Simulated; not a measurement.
# Polarity and tunnelling in TaN/SiC/NbB2, part 2 of 6

Aim: does the conductance of TaN/SiC/NbB2 change when the barrier's polarity is reversed? The lower electrode is TaN rock salt(111), the upper one NbB2 AlB2(0001); the barrier is SiC wurtzite(0001) (whole bilayers). In the first transport cell, after relaxation, the nearest pair of electrode and barrier is Ta–C at 2.15 Å, along the normal, at the lower face and Nb–C at 2.67 Å, along the normal, at the upper one. All share a net of side 3.125 Å, which strains the lower electrode by +0.0 %, the upper one by +0.5 % and the barrier by +1.1 %, against typed lattice constants near PBE's. The first steps treat the bulk electrodes alone.

PBE DFT, plane waves, PAW files (the session's first sound run).

So far: The starting structure; The strained electrode, 6 atoms, electrode TaN rock salt(111).

**3. The strained electrode, 3 atoms, electrode NbB2 AlB2(0001)**

System of this step: NbB2. It takes space group P6/mmm (No. 191, hexagonal). Conventional cell: a = 3.125 Å, b = 3.125 Å, c = 3.309 Å, α = 90.00°, β = 90.00°, γ = 120.00°. Nearest to Nb lie 12 B at 2.45 Å. B has 3 B at 1.80 Å and 6 Nb at 2.45 Å nearest. Farther neighbours are not listed.

The electrode is held to the junction's net and relaxed along the normal; its spacing is used for the ideal lead layers.

File input.yaml:

```yaml
crystal:
  lattice:
    - [3.125, 0.0, 0.0]
    - [-1.5625, 2.7063293868, 0.0]
    - [0.0, 0.0, 3.3087909968]
  atoms:
    - { symbol: Nb, position: [0.0, 0.0, 0.0] }
    - { symbol: B, position: [0.3333333333, 0.6666666667, 0.5] }
    - { symbol: B, position: [0.6666666667, 0.3333333333, 0.5] }
kpoints:
  mp_grid: { grid: [12, 12, 9] }
scf:
  occupations: { method: fermi_dirac, width: 0.1 }
  max_iter: 150
hamiltonian:
  xc: pbe
relax:
  f_tol: 0.01
  max_steps: 40
  cell: { fix: [a, b, angles] }
```

On the command line:

```sh
$ dft run input.yaml --threads 4 --pin off --max-ram 10240MiB --backend cpu --events-out ev --progress --plain --runs-dir out
```

Numbers of over 12 decimals in the logs are rounded to 6 here.

The log of the run:

```text
[...]
Crystal: 3 atoms, lattice volume = 27.983 Å³
Basis set: ecut = 420 eV, 551 PW (Γ), exchange–correlation on 48×48×48 points (8 copies of the dense FFT grid, shifted against one another)
Bands: 14, of which v1, the nominal top of the filled ones, is band 10 counted from 1 (9 counted from 0)
Symmetry: 24 space group operations
[...]
k-points: 95 of 1296
[...]
SCF iter   1: F=—  HF=-4866.321170 eV  |F-HF|=—  |Δ(HF+E_count)|=         —  Δρ=1.41e-3  dr2=3.05e-4  ethr=1.77e-3  ⟨swp⟩=5.1  Hψ=7066  notcnv=0
[...]
SCF iter   6: F=-4866.320981 eV  HF=-4866.320981 eV  |F-HF|=6.76e-9  |Δ(HF+E_count)|=   5.21e-8  Δρ=8.81e-6  dr2=9.89e-9  ethr=5.26e-10  ⟨swp⟩=4.0  Hψ=3885  notcnv=0
SCF 1 converged in 6 iterations: F = -4866.320981 eV  dr2 = 9.89e-9
[...]
relax step   1: F+E_penalty+E_count = -4866.32098126 eV  Δ(F+E_penalty+E_count) = +0.000e0 eV  max|allowed force component| = 3.146e-16 eV/Å  Δτ_max = 0.0000 Å  P = -1.489 GPa  Ω = 27.983 Å³  fix = [a, b, alpha, beta, gamma]  reactions: a -2.739, b -2.739 GPa  (6 SCF iters, dr2 threshold 1.00e-7 eV, accepted)
Crystal: 3 atoms, lattice volume = 28.070 Å³
[...]
SCF iter   6: F=-4866.321053 eV  HF=-4866.321053 eV  |F-HF|=1.82e-12  |Δ(HF+E_count)|=  3.27e-11  Δρ=1.33e-7  dr2=3.60e-12  ethr=1.00e-12  ⟨swp⟩=1.0  Hψ=3625  notcnv=0
SCF 2 converged in 6 iterations: F = -4866.321053 eV  dr2 = 3.60e-12
relax step   2: F+E_penalty+E_count = -4866.32105287 eV  Δ(F+E_penalty+E_count) = -7.161e-5 eV  max|allowed force component| = 4.533e-16 eV/Å  Δτ_max = 0.0000 Å  P = -2.314 GPa  Ω = 28.070 Å³  energy of the carried Pulay correction = -1.077e-4 eV  fix = [a, b, alpha, beta, gamma]  reactions: a -3.296, b -3.296 GPa  (6 SCF iters, dr2 threshold 3.00e-7 eV, accepted)
Crystal: 3 atoms, lattice volume = 28.048 Å³
[...]
SCF iter   6: F=-4866.321105 eV  HF=-4866.321105 eV  |F-HF|=1.82e-12  |Δ(HF+E_count)|=    0.00e0  Δρ=3.45e-8  dr2=2.33e-13  ethr=1.00e-12  ⟨swp⟩=1.0  Hψ=3040  notcnv=0
SCF 3 converged in 6 iterations: F = -4866.321105 eV  dr2 = 2.33e-13
relax step   3: F+E_penalty+E_count = -4866.32110505 eV  Δ(F+E_penalty+E_count) = -5.218e-5 eV  max|allowed force component| = 3.331e-16 eV/Å  Δτ_max = 0.0000 Å  P = -2.103 GPa  Ω = 28.048 Å³  energy of the carried Pulay correction = -8.008e-5 eV  fix = [a, b, alpha, beta, gamma]  reactions: a -3.154, b -3.154 GPa  (6 SCF iters, dr2 threshold 3.00e-7 eV, accepted)
[...]
SCF iter   7: F=-4866.321197 eV  HF=-4866.321197 eV  |F-HF|=0.00e0  |Δ(HF+E_count)|=  9.09e-13  Δρ=5.39e-10  dr2=1.45e-16  ethr=1.00e-12  ⟨swp⟩=2.0  Hψ=3546  notcnv=0
SCF 4 converged in 7 iterations: F = -4866.321197 eV  dr2 = 1.45e-16
relax step   4: F+E_penalty+E_count = -4866.32119659 eV  Δ(F+E_penalty+E_count) = -9.154e-5 eV  max|allowed force component| = 3.824e-16 eV/Å  Δτ_max = 0.0000 Å  P = -2.100 GPa  Ω = 28.048 Å³  fix = [a, b, alpha, beta, gamma]  reactions: a -3.152, b -3.152 GPa  stress off target by 4.45e-3 GPa on what of the cell is left free  SCF on the basis re-selected at this cell (its energy is not comparable with the rows above)  (7 SCF iters)
basis re-selected at this cell: Δ(F+E_penalty+E_count) = -9.154e-5 eV, ΔP = +0.004 GPa vs the last step (what re-selecting the basis moved, of the pressure what is left beyond the Pulay correction that the steps carried, after the strain that the cell walked since its last selection, with what the two solves' SCF thresholds leave and, on support functions, any second-order correction that the steps lacked; it is no m [...]
SCF converged after 7 iterations
Free energy (F): -4866.321197 eV
[...]
Internal energy: -4866.287139 eV  (E = F + TS)
E sigma→0 (E₀):  -4866.304168 eV
Entropy (-TS):   -0.034058 eV (-11.353 meV/atom)
Fermi energy:    18.214053 eV
[...]
--- Stress (GPa, compression-positive) ---
       -3.151619       0.000000       0.000000
       -0.000000      -3.151619      -0.000000
        0.000000      -0.000000       0.004452
  P = ⅓ Tr σ = -2.0996 GPa (-20.996 kbar)
--- Relaxed structure (3 steps of the walk, 3 accepted, 1 SCFs on fresh bases) ---
[...]
cell:  # Å, volume = 28.0481 Å³
    - [3.125000, 0, 0]
    - [-1.562500, 2.706329, 0]
    - [0, 0, 3.316449]
  atoms:
    - { symbol: Nb, position: [0, 0, 0] }
    - { symbol: B, position: [0.333333, 0.666667, 0.500000] }
    - { symbol: B, position: [0.666667, 0.333333, 0.500000] }
```

The job ended after 2 s (4 threads of Arm Neoverse V2, shared host; peak memory 0.35 GiB; 6.5 s of CPU time).

The steps of the relaxation:

```csv
step,energy less that of the first step (eV),largest force component (eV/Å),pressure (GPa),volume (Å³)
1,0.0000,0.0000,-1.49,27.98
2,-0.0001,0.0000,-2.31,28.07
3,-0.0001,0.0000,-2.10,28.05
4*,-0.0002,0.0000,-2.10,28.05
```

Relaxation steps marked * repeat the geometry before them on a plane-wave basis chosen anew for their cell, so energy and pressure can jump there.

Forces are held to the 24 operations that the run works with; a distortion that breaks them can't arise in this run.

| conventional cell, symmetrised | before | after | change |
| --- | --- | --- | --- |
| a (Å) | 3.125 | 3.125 | -0.0 % |
| b (Å) | 3.125 | 3.125 | -0.0 % |
| c (Å) | 3.309 | 3.316 | +0.2 % |
| volume (Å³/atom) | 9.33 | 9.35 | +0.2 % |

The relaxed structure:

```xyz
3
Lattice="3.1250 0.0000 0.0000 -1.5625 2.7063 0.0000 0.0000 0.0000 3.3164" Properties=species:S:1:pos:R:3 pbc="T T T"
Nb    0.0000    0.0000    0.0000
B     0.0000    1.8042    1.6582
B     1.5625    0.9021    1.6582
```

Numbers from this step:

```
free energy  : -4866.3212 eV
Fermi energy : 18.21 eV
pressure     : -2.100 GPa
```

**4. Relaxation, polarity C face on the lower electrode**

System of this step: TaN/SiC/NbB2. The cell holds 18 atoms: 2 N, 2 Ta, 4 C, 4 Si, 2 Nb and 4 B. Cell: a = 3.125 Å, b = 3.125 Å, c = 37.606 Å, α = 90.0°, β = 90.0°, γ = 120.0°. Vacuum lies along c.

Tunnelling depends exponentially on distance, so the interfaces are relaxed first. A short slab in vacuum serves: only the barrier and the layers next to it are taken over, and later cells can add or drop layers in the barrier's middle. The dipole correction removes the field that unlike faces would set up across the vacuum.

File input.yaml:

```yaml
crystal:
  lattice:
    - [3.125, 0.0, 0.0]
    - [-1.5625, 2.7063293868, 0.0]
    - [0.0, 0.0, 37.6059516114]
  atoms:
    - { symbol: "N", position: [0.0, 0.0, 0.2127322846] }
    - { symbol: Ta, position: [0.33333333, 0.66666667, 0.246664728] }
    - { symbol: "N", position: [0.66666667, 0.33333333, 0.2805971715] }
    - { symbol: Ta, position: [0.0, 0.0, 0.3145296149] }
    - { symbol: C, position: [0.0, 0.0, 0.3812743692] }
    - { symbol: Si, position: [0.33333333, 0.66666667, 0.3977256353] }
    - { symbol: C, position: [0.33333333, 0.66666667, 0.4481494349] }
    - { symbol: Si, position: [0.0, 0.0, 0.4646007011] }
    - { symbol: C, position: [0.0, 0.0, 0.5150245006] }
    - { symbol: Si, position: [0.33333333, 0.66666667, 0.5314757668] }
    - { symbol: C, position: [0.33333333, 0.66666667, 0.5818995663] }
    - { symbol: Si, position: [0.0, 0.0, 0.5983508325] }
    - { symbol: Nb, position: [0.33333333, 0.66666667, 0.6552889652] }
    - { symbol: B, position: [0.66666667, 0.33333333, 0.6992818819] }
    - { symbol: B, position: [0.0, 0.0, 0.6992818819] }
    - { symbol: Nb, position: [0.33333333, 0.66666667, 0.7432747987] }
    - { symbol: B, position: [0.66666667, 0.33333333, 0.7872677154] }
    - { symbol: B, position: [0.0, 0.0, 0.7872677154] }
kpoints:
  mp_grid: { grid: [8, 8, 1] }
scf:
  occupations: { method: fermi_dirac, width: 0.1 }
  max_iter: 150
hamiltonian:
  xc: pbe
efield:
  axis: 3
  dipole_correction: true
relax:
  f_tol: 0.04
  max_steps: 90
output:
  forces: true
```

The log of the run:

```text
[...]
Crystal: 18 atoms, lattice volume = 318.044 Å³
Basis set: ecut = 420 eV, 6161 PW (Γ), exchange–correlation on 48×48×512 points (8 copies of the dense FFT grid, shifted against one another)
Bands: 71, of which v1, the nominal top of the filled ones, is band 53 counted from 1 (52 counted from 0)
Symmetry: 6 space group operations
[...]
k-points: 10 of 64 (time reversal used)
[...]
SCF iter   1: F=—  HF=-33912.369567 eV  |F-HF|=—  |Δ(HF+E_count)|=         —  Δρ=6.16e-3  dr2=1.88e0  ethr=1.77e-3  p=0.078 e·Å  D=4.41e-2 V/Å  ΔV_dip=-1.66 eV  dr2_dipole=3.11e-2  V_vac-E_F(+/−)=5.67/7.33 eV  ⟨swp⟩=8.1  Hψ=3847  notcnv=0  defer=15
efield: sawtooth ramp at fractional position 0.9500 (placed from the atoms, in the widest stretch of the axis that holds none; the zero of the levels goes with the place), width 0.1000; the density the first Hamiltonian is built on has a dipole p = 0.078 e·Å; the dipole correction subtracts the counter field D = 4.41e-2 V/Å, which shifts the + side's vacuum level by -1.66 eV against the − side's; the planar-averaged density in the ramp window peaks in size at 7.1e-5 e/Å³
[...]
SCF iter   2: F=—  HF=-33912.283744 eV  |F-HF|=—  |Δ(HF+E_count)|=   8.58e-2  Δρ=5.07e-3  dr2=4.20e-1  ethr=1.77e-3  p=0.068 e·Å  D=3.87e-2 V/Å  ΔV_dip=-1.46 eV  dr2_dipole=7.59e-3  V_vac-E_F(+/−)=6.29/7.74 eV  ⟨swp⟩=2.8  Hψ=1018  notcnv=0  defer=40
[...]
SCF iter   7: F=-33912.247189 eV  HF=-33912.247220 eV  |F-HF|=3.12e-5  |Δ(HF+E_count)|=   4.05e-6  Δρ=3.25e-5  dr2=2.45e-5  ethr=3.77e-8  p=0.067 e·Å  D=3.80e-2 V/Å  ΔV_dip=-1.43 eV  dr2_dipole=1.12e-5  V_vac-E_F(+/−)=6.20/7.63 eV  ⟨swp⟩=3.9  Hψ=2985  notcnv=0
SCF 1 converged in 7 iterations: F = -33912.247189 eV  dr2 = 2.45e-5
[...]
relax step   1: F+E_penalty+E_count = -33912.24718899 eV  Δ(F+E_penalty+E_count) = +0.000e0 eV  max|allowed force component| = 5.012e0 eV/Å  Δτ_max = 0.0000 Å  (7 SCF iters, dr2 threshold 4.00e-5 eV, accepted)
[...]
SCF iter   1: F=—  HF=-33913.796344 eV  |F-HF|=—  |Δ(HF+E_count)|=         —  Δρ=1.40e-2  dr2=4.19e0  ethr=3.10e-3  p=0.067 e·Å  D=3.80e-2 V/Å  ΔV_dip=-1.43 eV  dr2_dipole=3.73e0  V_vac-E_F(+/−)=6.10/7.53 eV  ⟨swp⟩=5.7  Hψ=1945  notcnv=0  defer=31
efield: sawtooth ramp at fractional position 0.9500 (handed on by an earlier solve), width 0.1000; the density the first Hamiltonian is built on has a dipole p = 0.067 e·Å; the dipole correction subtracts the counter field D = 3.80e-2 V/Å, which shifts the + side's vacuum level by -1.43 eV against the − side's; the planar-averaged density in the ramp window peaks in size at 4.5e-6 e/Å³
[...]
SCF iter   2: F=—  HF=-33913.841271 eV  |F-HF|=—  |Δ(HF+E_count)|=   4.49e-2  Δρ=1.78e-2  dr2=4.38e0  ethr=3.10e-3  p=-0.068 e·Å  D=-3.85e-2 V/Å  ΔV_dip=1.45 eV  dr2_dipole=2.06e0  V_vac-E_F(+/−)=6.24/4.80 eV  ⟨swp⟩=4.1  Hψ=1503  notcnv=0  defer=27
[...]
SCF iter   7: F=-33913.511287 eV  HF=-33913.511316 eV  |F-HF|=2.96e-5  |Δ(HF+E_count)|=   3.20e-6  Δρ=4.86e-5  dr2=2.47e-5  ethr=9.43e-8  p=-0.015 e·Å  D=-8.70e-3 V/Å  ΔV_dip=0.33 eV  dr2_dipole=8.26e-6  V_vac-E_F(+/−)=6.23/5.90 eV  ⟨swp⟩=4.1  Hψ=2727  notcnv=0
SCF 2 converged in 7 iterations: F = -33913.511287 eV  dr2 = 2.47e-5
relax step   2: F+E_penalty+E_count = -33913.51128686 eV  Δ(F+E_penalty+E_count) = -1.264e0 eV  max|allowed force component| = 1.324e0 eV/Å  Δτ_max = 0.1945 Å  (7 SCF iters, dr2 threshold 1.00e-4 eV, accepted)
[...]
SCF iter   7: F=-33913.820854 eV  HF=-33913.820867 eV  |F-HF|=1.30e-5  |Δ(HF+E_count)|=   2.61e-5  Δρ=3.60e-5  dr2=1.53e-5  ethr=9.43e-8  p=-0.032 e·Å  D=-1.82e-2 V/Å  ΔV_dip=0.68 eV  dr2_dipole=3.20e-7  V_vac-E_F(+/−)=6.23/5.55 eV  ⟨swp⟩=4.0  Hψ=3036  notcnv=0
SCF 3 converged in 7 iterations: F = -33913.820854 eV  dr2 = 1.53e-5
relax step   3: F+E_penalty+E_count = -33913.82085445 eV  Δ(F+E_penalty+E_count) = -3.096e-1 eV  max|allowed force component| = 4.815e-1 eV/Å  Δτ_max = 0.1945 Å  (7 SCF iters, dr2 threshold 1.00e-4 eV, accepted)
[...]
relax step   4: F+E_penalty+E_count = -33913.90198298 eV  Δ(F+E_penalty+E_count) = -8.113e-2 eV  max|allowed force component| = 2.438e-1 eV/Å  Δτ_max = 0.1933 Å  (8 SCF iters, dr2 threshold 1.62e-5 eV, accepted)
[...]
relax step   5: F+E_penalty+E_count = -33913.90761711 eV  Δ(F+E_penalty+E_count) = -5.634e-3 eV  max|allowed force component| = 1.217e-1 eV/Å  Δτ_max = 0.0341 Å  (6 SCF iters, dr2 threshold 7.86e-6 eV, accepted)
[...]
relax step   6: F+E_penalty+E_count = -33913.90865307 eV  Δ(F+E_penalty+E_count) = -1.036e-3 eV  max|allowed force component| = 2.384e-2 eV/Å  Δτ_max = 0.0099 Å  (5 SCF iters, dr2 threshold 3.69e-6 eV, accepted)
[...]
SCF iter   4: F=-33913.908655 eV  HF=-33913.908655 eV  |F-HF|=2.96e-8  |Δ(HF+E_count)|=   2.78e-8  Δρ=1.16e-6  dr2=3.63e-8  ethr=9.43e-11  p=-0.026 e·Å  D=-1.50e-2 V/Å  ΔV_dip=0.56 eV  dr2_dipole=9.27e-9  V_vac-E_F(+/−)=6.23/5.67 eV  ⟨swp⟩=5.0  Hψ=2436  notcnv=0
SCF 7 converged in 4 iterations: F = -33913.908655 eV  dr2 = 3.63e-8
relax step   7: F+E_penalty+E_count = -33913.90865471 eV  Δ(F+E_penalty+E_count) = -1.632e-6 eV  max|allowed force component| = 2.240e-2 eV/Å  Δτ_max = 0.0000 Å  (4 SCF iters, accepted)
SCF converged after 4 iterations
Free energy (F): -33913.908655 eV
[...]
Internal energy: -33913.768306 eV  (E = F + TS)
E sigma→0 (E₀):  -33913.838480 eV
Entropy (-TS):   -0.140349 eV (-7.797 meV/atom)
Fermi energy:    6.175277 eV
Dipole field:    D = -0.014877 V/Å  (p = -0.026148 e·Å, saw-weighted, corrected)
Work function:   Φ+ = 6.2309 eV   Φ− = 5.6715 eV
Levels:          The Fermi level and band energies are counted from a zero that moves with the ramp; work functions are not
[...]
--- Forces (eV/Å), atoms counted from 1 ---
  atom   1  N      0.00000000     0.00000000    -0.01179603
  atom   2  Ta     0.00000000     0.00000000     0.01015059
  atom   3  N     -0.00000000    -0.00000000     0.00286577
  atom   4  Ta     0.00000000     0.00000000    -0.01295356
  atom   5  C      0.00000000    -0.00000000     0.00855555
  atom   6  Si     0.00000000     0.00000000    -0.01302033
  atom   7  C      0.00000000     0.00000000     0.01453760
  atom   8  Si     0.00000000    -0.00000000    -0.01420351
  atom   9  C      0.00000000    -0.00000000     0.01765201
  atom  10  Si     0.00000000     0.00000000    -0.02149556
  atom  11  C      0.00000000     0.00000000     0.02240270
  atom  12  Si     0.00000000    -0.00000000    -0.00253127
  atom  13  Nb     0.00000000    -0.00000000    -0.00212456
  atom  14  B     -0.00000000    -0.00000000    -0.00003215
  atom  15  B      0.00000000     0.00000000    -0.00034333
  atom  16  Nb     0.00000000     0.00000000     0.00251133
  atom  17  B      0.00000000    -0.00000000    -0.00015151
  atom  18  B      0.00000000     0.00000000     0.00005254
  max |Σ_I F_I| component: 7.63e-5 eV/Å
--- Relaxed structure (7 steps of the walk, 7 accepted, 0 SCFs on fresh bases) ---
  F+E_penalty+E_count = -33913.90865471 eV   max|allowed force component| = 2.240e-2 eV/Å
  atoms:
    - { symbol: N, position: [4.607905710581072e-18, 2.2501434069522714e-17, 0.228492] }
    - { symbol: Ta, position: [0.333333, 0.666667, 0.252722] }
    - { symbol: N, position: [0.666667, 0.333333, 0.288204] }
    - { symbol: Ta, position: [-4.368226910949254e-18, 2.2501434069520507e-17, 0.323571] }
    - { symbol: C, position: [-1.702461074609349e-17, 2.2501434069520877e-17, 0.380843] }
    - { symbol: Si, position: [0.333333, 0.666667, 0.395293] }
    - { symbol: C, position: [0.333333, 0.666667, 0.447425] }
    - { symbol: Si, position: [-1.8951883970781834e-17, 2.250143406952086e-17, 0.462726] }
    - { symbol: C, position: [-1.7060560893524743e-17, 2.250143406952086e-17, 0.514566] }
    - { symbol: Si, position: [0.333333, 0.666667, 0.529918] }
    - { symbol: C, position: [0.333333, 0.666667, 0.581608] }
    - { symbol: Si, position: [-1.751315771864431e-17, 2.250143406952085e-17, 0.597553] }
    - { symbol: Nb, position: [0.333333, 0.666667, 0.652669] }
    - { symbol: B, position: [0.666667, 0.333333, 0.694255] }
    - { symbol: B, position: [-2.3139856015902845e-17, 2.250143406952085e-17, 0.694273] }
    - { symbol: Nb, position: [0.333333, 0.666667, 0.737758] }
    - { symbol: B, position: [0.666667, 0.333333, 0.781414] }
    - { symbol: B, position: [-2.4292423457273973e-17, 2.250143406952086e-17, 0.781396] }
```

It took 28 s on 4 threads; peak memory 0.93 GiB; 1.8 min of CPU time.

The steps of the relaxation:

```csv
step,energy less that of the first step (eV),largest force component (eV/Å)
1,0.0000,5.0125
2,-1.2641,1.3245
3,-1.5737,0.4815
4,-1.6548,0.2438
5,-1.6604,0.1217
6,-1.6615,0.0238
7,-1.6615,0.0224
```

Forces are held to the 6 operations that the run works with; a distortion that breaks them can't arise in this run.

The atoms that moved most (Å):

```
atom     dx     dy      dz  length
  N1  0.000  0.000   0.593   0.593
 Ta4  0.000  0.000   0.340   0.340
  N3  0.000  0.000   0.286   0.286
 Ta2  0.000  0.000   0.228   0.228
 B18  0.000  0.000  -0.221   0.221
 B17  0.000  0.000  -0.220   0.220
Nb16  0.000  0.000  -0.207   0.207
 B14  0.000  0.000  -0.189   0.189
```

Numbers from this step:

- free energy: -33913.9087 eV
- Fermi energy: 6.175 eV
- work function, upper face: 6.231 eV
- work function, lower face: 5.671 eV
- dipole moment: -0.02615 e·Å
- dipole field: -0.01488 V/Å

The largest force component on a free atom ends at 0.022 eV/Å. The work functions of the outer faces are 5.67 and 6.23 eV.

(Part 2 of 6 ends here.)

[Logs are printed without paths, hosts, clocks, repeated set-up lines and the standing remarks that a program may print on its own settings, such as how far it seeks lower states.]

[Hosts, paths, dates, database ids (printed as entryN), source tags and the programs' standing remarks are cut or masked in the printed files.]
